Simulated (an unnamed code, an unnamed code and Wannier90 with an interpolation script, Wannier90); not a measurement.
# From a coarse GW mesh to bands everywhere: Sb (buckled honeycomb monolayer), part 2 of 3

Wanted: quasiparticle gap and band widths of Sb (buckled honeycomb monolayer) over the whole zone.

unnamed code; LDA, Wannier functions and G0W0, plane waves, PAW. Known limits of the many-body steps: not at the basis limit; no spin-orbit coupling.

So far. Step 2 (LDA bands): The gap is indirect, with the least direct gap 0.54 eV higher.

## Step 4: Wannier functions by Wannier90 (Sb:5s Sb:5p) on 12×12×1

Localised functions give a small Hamiltonian that interpolates between mesh points at no cost.

This step: maximally localised Wannier functions from the overlaps of LDA states (plane waves, PAW).

Input file w.win:

```
num_iter = 1200
conv_tol = 1.0e-8
conv_window = 5
dis_num_iter = 4000
dis_conv_tol = 1.0e-8
dis_mix_ratio = 0.7
write_hr = true
use_ws_distance = false
num_print_cycles = 50
! dft wannier90 interface
! projections by site (counted from 0) and shell: 0 5S, 1 5S, 0 5P, 1 5P
! states of the run's bands (counted from 1): 1-22
num_bands = 22
num_wann  = 8
dis_win_min = -16.9
dis_win_max = 0.87
dis_froz_min = -16.9
dis_froz_max = -2.13
guiding_centres = true
shell_list = 2 1

begin unit_cell_cart
Ang
        4.019157514087464    2.886771076739441e-11                      0.0
      -2.0095787570687316       3.4806925089964227                      0.0
                      0.0                      0.0                     26.4
end unit_cell_cart

begin atoms_frac
Sb        0.3333333333333333       0.6666666666666666             0.4693529811
Sb        0.6666666666666666       0.3333333333333333             0.5306470189
end atoms_frac

mp_grid = 12 12 1

[... the mesh's points ...]
```

The run is started by

```bash
> OMP_NUM_THREADS=1 mpirun -n 8 wannier90.x w > wannier90.x.log
```

Numbers of over 12 decimals in the logs are rounded to 6 here.

What it wrote:

```text
TEM
                                    ------

                              Lattice Vectors (Ang)
                    a_1     4.019158   0.000000   0.000000
                    a_2    -2.009579   3.480693   0.000000
                    a_3     0.000000   0.000000  26.400000

                   Unit Cell Volume:     369.32152  (Ang^3)

                        Reciprocal-Space Vectors (Ang^-1)
                    b_1     1.563309   0.902577  -0.000000
                    b_2    -0.000000   1.805154   0.000000
                    b_3     0.000000  -0.000000   0.237999

 *----------------------------------------------------------------------------*
 |   Site       Fractional Coordinate          Cartesian Coordinate (Ang)     |
 +----------------------------------------------------------------------------+
 | sb   1   0.33333   0.66667   0.46935   |   -0.00000   2.32046  12.39092    |
 | sb   2   0.66667   0.33333   0.53065   |    2.00958   1.16023  14.00908    |
 *----------------------------------------------------------------------------*
                                ------------
                                K-POINT GRID
                                ------------

             Grid size = 12 x 12 x  1      Total points =  144

 *---------------------------------- MAIN ------------------------------------*
 |  Number of Wannier Functions               :                 8             |
 |  Number of Objective Wannier Functions     :                 8             |
 |  Number of input Bloch states              :                22             |
 |  Output verbosity (1=low, 5=high)          :                 1             |
 |  Timing Level (1=low, 5=high)              :                 1             |
 |  Optimisation (0=memory, 3=speed)          :                 3             |
 |  Length Unit                               :               Ang             |
 |  Post-processing setup (write *.nnkp)      :                 F             |
 |  Using Gamma-only branch of algorithms     :                 F             |
 *----------------------------------------------------------------------------*
 *------------------------------- WANNIERISE ---------------------------------*
 |  Total number of iterations                :              1200             |
 |  Number of CG steps before reset           :                 5             |
 |  Trial step length for line search         :             2.000             |
 |  Convergence tolerence                     :         0.100E-07             |
 |  Convergence window                        :                 5             |
 |  Iterations between writing output         :                50             |
 |  Iterations between backing up to disk     :               100             |
 |  Write r^2_nm to file                      :                 F             |
 |  Write xyz WF centres to file              :                 F             |
 |  Write on-site energies <0n|H|0n> to file  :                 F             |
 |  Use guiding centre to control phases      :                 T             |
 |  Use phases for initial projections        :                 F             |
 |  Iterations before starting guiding centres:                 0             |
 |  Iterations between using guiding centres  :                 1             |
 *----------------------------------------------------------------------------*
 *------------------------------- DISENTANGLE --------------------------------*
 |  Using band disentanglement                :                 T             |
 |  Total number of iterations                :              4000             |
 |  Mixing ratio                              :             0.700             |
 |  Convergence tolerence                     :         1.000E-08             |
 |  Convergence window                        :                 3             |
 *----------------------------------------------------------------------------*
 *-------------------------------- PLOTTING ----------------------------------*
 |  Plotting Hamiltonian in WF basis          :                 T             |
 *----------------------------------------------------------------------------*

 *---------------------------------- K-MESH ----------------------------------*
 +----------------------------------------------------------------------------+
 |                    Distance to Nearest-Neighbour Shells                    |
 |                    ------------------------------------                    |
 |          Shell             Distance (Ang^-1)          Multiplicity         |
 |          -----             -----------------          ------------         |
 |             1                   0.150429                      6            |
 |             2                   0.237999                      2            |
 |             3                   0.260552                      6            |
 |             4                   0.281554                     12            |
 |             5                   0.300859                      6            |
 |             6                   0.352889                     12            |
 |             7                   0.383614                     12            |
 |             8                   0.397999                     12            |
[...]
O_D=      0.0721059 O_OD=      3.8397772 O_TOT=     22.2461902 <-- SPRD
 Delta: O_D= -0.3517864E-02 O_OD= -0.1938595E-01 O_TOT= -0.2290382E-01 <-- DLTA
 ------------------------------------------------------------------------------
 Cycle:    100
[...]
WF centre and spread    2  (  2.009579,  1.000603,-12.959787 )     2.72761773
[...]
WF centre and spread    6  (  2.009579,  0.681945,-11.841718 )     2.41168151
[...]
Sum of centres and spreads (  8.038315, 13.922770, -0.000000 )    21.97307362

    100    -0.163E-02     0.0595074317       21.9730736197       0.23  <-- CONV
        O_D=      0.0662306 O_OD=      3.5725359 O_TOT=     21.9730736 <-- SPRD
 Delta: O_D= -0.1682212E-03 O_OD= -0.1465220E-02 O_TOT= -0.1633441E-02 <-- DLTA
 ------------------------------------------------------------------------------
 Cycle:    150
[...]
Sum of centres and spreads (  8.038315, 13.922770, -0.000000 )    21.92762371

    150    -0.224E-03     0.0207230042       21.9276237087       0.32  <-- CONV
        O_D=      0.0658892 O_OD=      3.5274275 O_TOT=     21.9276237 <-- SPRD
 Delta: O_D=  0.1859073E-04 O_OD= -0.2425556E-03 O_TOT= -0.2239649E-03 <-- DLTA
 ------------------------------------------------------------------------------
 Cycle:    200
[...]
Sum of centres and spreads (  8.038315, 13.922770, -0.000000 )    21.91802144

    200    -0.550E-04     0.0092637120       21.9180214449       0.41  <-- CONV
        O_D=      0.0657654 O_OD=      3.5179491 O_TOT=     21.9180214 <-- SPRD
 Delta: O_D=  0.2949635E-05 O_OD= -0.5792557E-04 O_TOT= -0.5497594E-04 <-- DLTA
 ------------------------------------------------------------------------------
 Cycle:    250
[...]
Sum of centres and spreads (  8.038315, 13.922770, -0.000000 )    21.91610453

    250    -0.178E-04     0.0054312412       21.9161045314       0.51  <-- CONV
        O_D=      0.0657357 O_OD=      3.5160618 O_TOT=     21.9161045 <-- SPRD
 Delta: O_D= -0.1558494E-06 O_OD= -0.1761825E-04 O_TOT= -0.1777410E-04 <-- DLTA
 ------------------------------------------------------------------------------
 Cycle:    300
[...]
Sum of centres and spreads (  8.038315, 13.922770, -0.000000 )    21.91573615

    300    -0.400E-05     0.0028187594       21.9157361489       0.60  <-- CONV
        O_D=      0.0657217 O_OD=      3.5157074 O_TOT=     21.9157361 <-- SPRD
 Delta: O_D= -0.2722449E-06 O_OD= -0.3726510E-05 O_TOT= -0.3998755E-05 <-- DLTA
 ------------------------------------------------------------------------------
 Cycle:    350
[...]
Sum of centres and spreads (  8.038315, 13.922770, -0.000000 )    21.91566702

    350    -0.699E-06     0.0012184736       21.9156670159       0.69  <-- CONV
        O_D=      0.0657185 O_OD=      3.5156415 O_TOT=     21.9156670 <-- SPRD
 Delta: O_D=  0.6186844E-06 O_OD= -0.1317761E-05 O_TOT= -0.6990766E-06 <-- DLTA
 ------------------------------------------------------------------------------
 Cycle:    400
[...]
Sum of centres and spreads (  8.038315, 13.922770, -0.000000 )    21.91565410

    400    -0.887E-07     0.0004355742       21.9156540989       0.78  <-- CONV
        O_D=      0.0657173 O_OD=      3.5156298 O_TOT=     21.9156541 <-- SPRD
 Delta: O_D=  0.8711324E-07 O_OD= -0.1758529E-06 O_TOT= -0.8873968E-07 <-- DLTA
 ------------------------------------------------------------------------------
 Cycle:    450
[...]
WF centre and spread    5  (  0.000004,  1.622415, 12.083164 )     2.34308776
[...]
WF centre and spread    8  (  2.009571,  1.858278,-12.083164 )     2.34308776
  Sum of centres and spreads (  8.038315, 13.922770, -0.000000 )    21.91565161

    450    -0.124E-07     0.0001596252       21.9156516091       0.87  <-- CONV
        O_D=      0.0657164 O_OD=      3.5156282 O_TOT=     21.9156516 <-- SPRD
 Delta: O_D= -0.4583580E-07 O_OD=  0.3343530E-07 O_TOT= -0.1240049E-07 <-- DLTA
 ------------------------------------------------------------------------------

             <<<     Delta < 1.000E-08  over  5 iterations     >>>
             <<< Wannierisation convergence criteria satisfied >>>

 Final State
  WF centre and spread    1  (  0.000009,  2.372831, 12.986243 )     2.75456287
  WF centre and spread    2  (  2.009560,  1.107861,-12.986243 )     2.75456288
  WF centre and spread    3  (  0.000040,  2.884021, 11.938217 )     2.36789364
  WF centre and spread    4  ( -0.000058,  2.402003, 12.339317 )     3.49226484
  WF centre and spread    5  (  0.000009,  1.622458, 12.083042 )     2.34310428
  WF centre and spread    6  (  2.009495,  0.596671,-11.938217 )     2.36789364
  WF centre and spread    7  (  2.009701,  1.078690,-12.339317 )     3.49226482
  WF centre and spread    8  (  2.009560,  1.858234,-12.083042 )     2.34310428
  Sum of centres and spreads (  8.038316, 13.922770, -0.000000 )    21.91565125

         Spreads (Ang^2)       Omega I      =    18.334307028
        ================       Omega D      =     0.065716176
                               Omega OD     =     3.515628047
    Final Spread (Ang^2)       Omega Total  =    21.915651251
 ------------------------------------------------------------------------------

 Writing checkpoint file w.chk... done

 *---------------------------------------------------------------------------*
 |                               PLOTTING                                    |
 *---------------------------------------------------------------------------*

 All done: wannier90 exiting
```

Numbers from this step:

| Property | Result |
| --- | --- |
| gauge-invariant spread | 18.33 Å² |
| diagonal spread | 0.06572 Å² |
| off-diagonal spread | 3.516 Å² |
| total spread | 21.92 Å² |
| disentanglement steps | 58 |
| r.m.s. interpolation error | 9.78e-4 eV |
| r.m.s. error near the gap | 0.001341 eV |

Near the gap the model misses directly solved bands by 1.3 meV r.m.s. and by 9 meV at most in the window tested. This tests the starting bands, not the corrections carried with them.

Wannier functions, by row:

| function | x (Å) | y (Å) | z (Å) | spread (Å²) | nearest atom | distance (Å) |
| --- | --- | --- | --- | --- | --- | --- |
| 1 | 0 | 2.373 | 12.99 | 2.755 | Sb1 | 0.598 |
| 2 | 2.01 | 1.108 | -12.99 | 2.755 | Sb2 | 0.598 |
| 3 | 0 | 2.884 | 11.94 | 2.368 | Sb1 | 0.723 |
| 4 | 0 | 2.402 | 12.34 | 3.492 | Sb1 | 0.096 |
| 5 | 0 | 1.622 | 12.08 | 2.343 | Sb1 | 0.763 |
| 6 | 2.009 | 0.597 | -11.94 | 2.368 | Sb2 | 0.723 |
| 7 | 2.01 | 1.079 | -12.34 | 3.492 | Sb2 | 0.096 |
| 8 | 2.01 | 1.858 | -12.08 | 2.343 | Sb2 | 0.763 |

Frozen up to 2.82 eV; above it the model need not follow the bands. The electronic bands at the labelled points (eV, zero at the valence-band top):

```
  point  band 12  band 13  band 14  band 15  band 16  band 17  band 18
      Γ    -6.54    -0.82     0.00     0.00     1.66     2.86     2.86
halfway    -6.65    -2.89    -1.04    -0.68     1.24     3.57     3.60
      M    -8.04    -3.21    -1.69    -1.67     1.55     2.32     3.62
halfway    -8.16    -3.40    -2.31    -1.65     1.90     2.96     3.23
      K    -8.75    -3.86    -1.98    -1.98     1.29     3.58     3.58
halfway    -6.77    -2.91    -2.03    -0.65     2.11     2.75     3.87
      Γ    -6.54    -0.82     0.00     0.00     1.66     2.86     2.86
```

The same for Kohn-Sham, solved directly:

```
point  band 12  band 13  band 14  band 15  band 16  band 17  band 18
    Γ    -6.54    -0.82     0.00     0.00     1.66     2.86     2.86
    M    -8.04    -3.21    -1.69    -1.67     1.55     2.32     3.62
    K    -8.75    -3.86    -1.98    -1.98     1.29     3.58     3.58
    Γ    -6.54    -0.82     0.00     0.00     1.66     2.86     2.86
```

The first set of electronic bands as a text plot (rows in eV, shown from -8.0 to 2.9 only):

```
    2.6 |+++            ++        +          ++++++++++++++++++++
    2.2 |   ++            +++++++++            ++++++++++++  +++
    1.7 |+++  ++++          ++++   +++       ++                 +
    1.3 |         ++++++++++          +++++++
    0.8 |
    0.4 |
   -0.1 |*****                                               ****
   -0.5 | **  ******                                ************
   -1.0 |*****  ********                       *****     **  ****
   -1.4 |           ********   *****         **       ***  **
   -1.9 |     **            ******  *********       **   **
   -2.3 |       **                ******   **         ***
   -2.8 |         **                         *********
   -3.2 |           ****************           ***
   -3.7 |                           ***********
   -4.2 |
   -4.6 |
   -5.1 |
   -5.5 |
   -6.0 |
   -6.4 |*********                                    ***********
   -6.9 |         ****                            ****
   -7.3 |             **                       ***
   -7.8 |               ****                 **
         Γ                   M           K                      Γ
```

## Step 5: G0W0 at every point of the mesh: 6×6×1 mesh, 600 empty bands, screening to 80 eV

Now the one-shot GW correction: screening in the RPA, then the self-energy of the levels asked for.

This step: G0W0 on LDA, plane waves, PAW.

Input file input.yaml:

```yaml
crystal:
  lattice:
    - [4.0191575141, 0.0, 0.0]
    - [-2.0095787571, 3.480692509, 0.0]
    - [0.0, 0.0, 26.4]
  atoms:
    - { symbol: Sb, position: [0.3333333333, 0.6666666667, 0.4693529811] }
    - { symbol: Sb, position: [0.6666666667, 0.3333333333, 0.5306470189] }
  periodic: [true, true, false]
kpoints:
  mp_grid: { grid: [6, 6, 1] }
hamiltonian:
  xc: lda
scf:
  occupations: { method: fixed }
gw:
  n_empty_bands: 600
  ecut_chi: 80.0
  qp_bands: [v5, c3]
  screening: { model: contour_deformation }
```

The run is started by

```bash
> dft run input.yaml --threads 12 --pin off --max-ram 22118MiB --backend cpu --events-out ev --progress --plain --runs-dir out
```

What it wrote:

```text
[...]
Crystal: 2 atoms, lattice volume = 369.322 Å³
Basis set: ecut = 420 eV, 7277 PW (Γ)
Bands: 19, of which v1, the nominal top of the filled ones, is band 15 counted from 1 (14 counted from 0)
Symmetry: 12 space group operations
[...]
k-points: 7 of 36
[...]
SCF iter   1: F=—  HF=-12671.147779 eV  |F-HF|=—  |Δ(HF+E_count)|=         —  Δρ=2.75e-3  dr2=1.85e-2  ethr=1.77e-3  ⟨swp⟩=7.4  Hψ=728  notcnv=0  defer=10
[...]
SCF iter   6: F=-12671.140911 eV  HF=-12671.140911 eV  |F-HF|=9.41e-9  |Δ(HF+E_count)|=   1.02e-7  Δρ=1.76e-6  dr2=1.11e-8  ethr=3.33e-10  ⟨swp⟩=17.4  Hψ=978  notcnv=0
SCF 1 converged in 6 iterations: F = -12671.140911 eV  dr2 = 1.11e-8
[...]
G₀W₀ screening: q 1/7
[... further progress lines ...]
SCF converged after 6 iterations
Free energy (F): -12671.140911 eV
[...]
Internal energy: -12671.140911 eV  (E = F + TS)
E sigma→0 (E₀):  -12671.140911 eV
Fermi energy:    -4.953077 eV
[...]
--- Band table (eV; the first three rows and the last of 7) ---
  k-point 0: bands = [... 11 lower, -11.4939, -5.7759, -4.9531, -4.9531, -3.2903, -2.0951, -2.0951, -0.6196]
  k-point 1: bands = [... 11 lower, -11.4770, -6.9191, -5.6413, -5.5548, -3.2069, -1.5751 (-1.5751°), -1.5442, -0.2585]
  k-point 2: bands = [... 11 lower, -12.0179, -8.2707, -6.3424, -5.9121, -3.8155, -1.9392, -1.2950, 0.4713]
  k-point 6: bands = [... 11 lower, -13.7069, -8.8132, -6.9316, -6.9316, -3.6632, -1.3688, -1.3688, 1.6007]
  ° read free of the cell's end (the report's vacuum.weakly_bound_levels)
--- G₀W₀: contour deformation, 7 samples at zero and on the imaginary axis and 4 off it, 36 q-points, 600 empty bands' worth ---
  eigenvalues of the whole cell's RPA ε∞ on this k-mesh (on a slab, of 1 + 4πα/V) = 1.1606, 4.6188, 4.6188; static W/v taken at q = 0 is 0.441704
  bands read: the sum over 615 bands ends inside a degenerate multiplet in 1 slot, whose members it reads at an even weight; the widest, k=6: bands 615 to 616 (counted from 1) at 1/2 each
  `?` marks the rows in doubt; gw_qp.tsv's column doubts and the gw_qp event give each row's grounds
    ik  band        ε_KS         Σx   Σc(E_QP)       V_xc       Z   E_QP_lin       E_QP  E_QP is
     0    11    -16.7528   -20.1764     5.9590   -14.1998  0.6066   -16.7706   -16.7704  root
     0    12    -11.4939   -18.0725     3.5247   -14.4084  0.7238   -11.6345   -11.6334  root
     0    13     -5.7759   -12.5322     1.0439   -11.0222  0.7022    -6.2525    -6.2420  root
     0    14     -4.9531   -15.0675     0.4055   -14.4026  0.7231    -5.2146    -5.2124  root
     0    15     -4.9531   -15.0675     0.4055   -14.4026  0.7231    -5.2146    -5.2124  root
     0    16     -3.2903    -9.0689    -3.5272   -13.2826  0.7382    -2.5838    -2.6038  root
     0    17     -2.0951    -9.1755    -3.8042   -13.5715  0.6971    -1.4840    -1.5032  root
     0    18     -2.0951    -9.1755    -3.8042   -13.5715  0.6971    -1.4840    -1.5032  root
     1    11    -16.4363   -20.1208     5.7714   -14.2917  0.5914   -16.4940   -16.4938  root ?
     1    12    -11.4770   -18.4735     3.4224   -14.9299  0.6954   -11.5989   -11.5983  root
     1    13     -6.9191   -14.4263     1.1580   -12.9413  0.6977    -7.2551    -7.2461  root
     1    14     -5.6413   -12.9128     0.9428   -11.5264  0.7058    -6.0937    -6.0849  root
     1    15     -5.5548   -14.8626     0.6236   -13.9469  0.7171    -5.8500    -5.8470  root
     1    16     -3.2069    -8.5113    -3.3717   -12.4497  0.7249    -2.6264    -2.6402  root
     1    17     -1.5751    -9.2331    -4.0254   -13.8651  0.6773    -0.9669    -0.9685  root
[...]
6    14     -6.9316   -14.3878     1.4141   -12.5892  0.6768    -7.3254    -7.3162  root
     6    15     -6.9316   -14.3878     1.4141   -12.5892  0.6768    -7.3254    -7.3162  root
     6    16     -3.6632    -7.0179    -3.1134   -10.5856  0.7260    -3.2010    -3.2089  root
     6    17     -1.3688    -7.0711    -3.8882   -11.4681  0.6774    -0.8736    -0.8600  root
     6    18     -1.3688    -7.0711    -3.8882   -11.4681  0.6774    -0.8736    -0.8600  root
```

Elapsed: 2.6 min, on 12 threads; peak memory 6.3 GiB.

This step gave:

| Property | Result |
| --- | --- |
| bands summed | 615 |
| plane waves in the screening matrix | 561 |
| q-points in the mesh | 36 |
| G0W0 gap on the mesh | 1.866 eV |
| k of the valence top | 0, 0, 0 |
| k of the conduction bottom | 0, 0.3333, 0 |
| starting gap on the mesh | 1.138 eV |
| Z at the valence top | 0.7231 |
| Z at the conduction bottom | 0.7325 |
| least direct G0W0 gap on the computed points | 2.609 eV |

The gap on the mesh goes from 1.14 eV to 1.87 eV, a correction of +0.73 eV. Between the two edge states, bare exchange in place of the xc potential would open the gap by 4.17 eV, and correlation takes back 3.44 eV.

(Continued in part 3 of 3.)

[Paths, hosts, dates, memory and timing lines, banners, echoed tables and standing remarks are left out of the program output.]

[Logs are printed without paths, hosts, clocks, repeated set-up lines and the standing remarks that a program may print on its own settings, such as how far it seeks lower states.]

[Runs of the session that timed out or met a known fault of the program may be left out.]

[Hosts, paths, dates, database ids (printed as entryN), source tags and the programs' standing remarks are cut or masked in the printed files.]
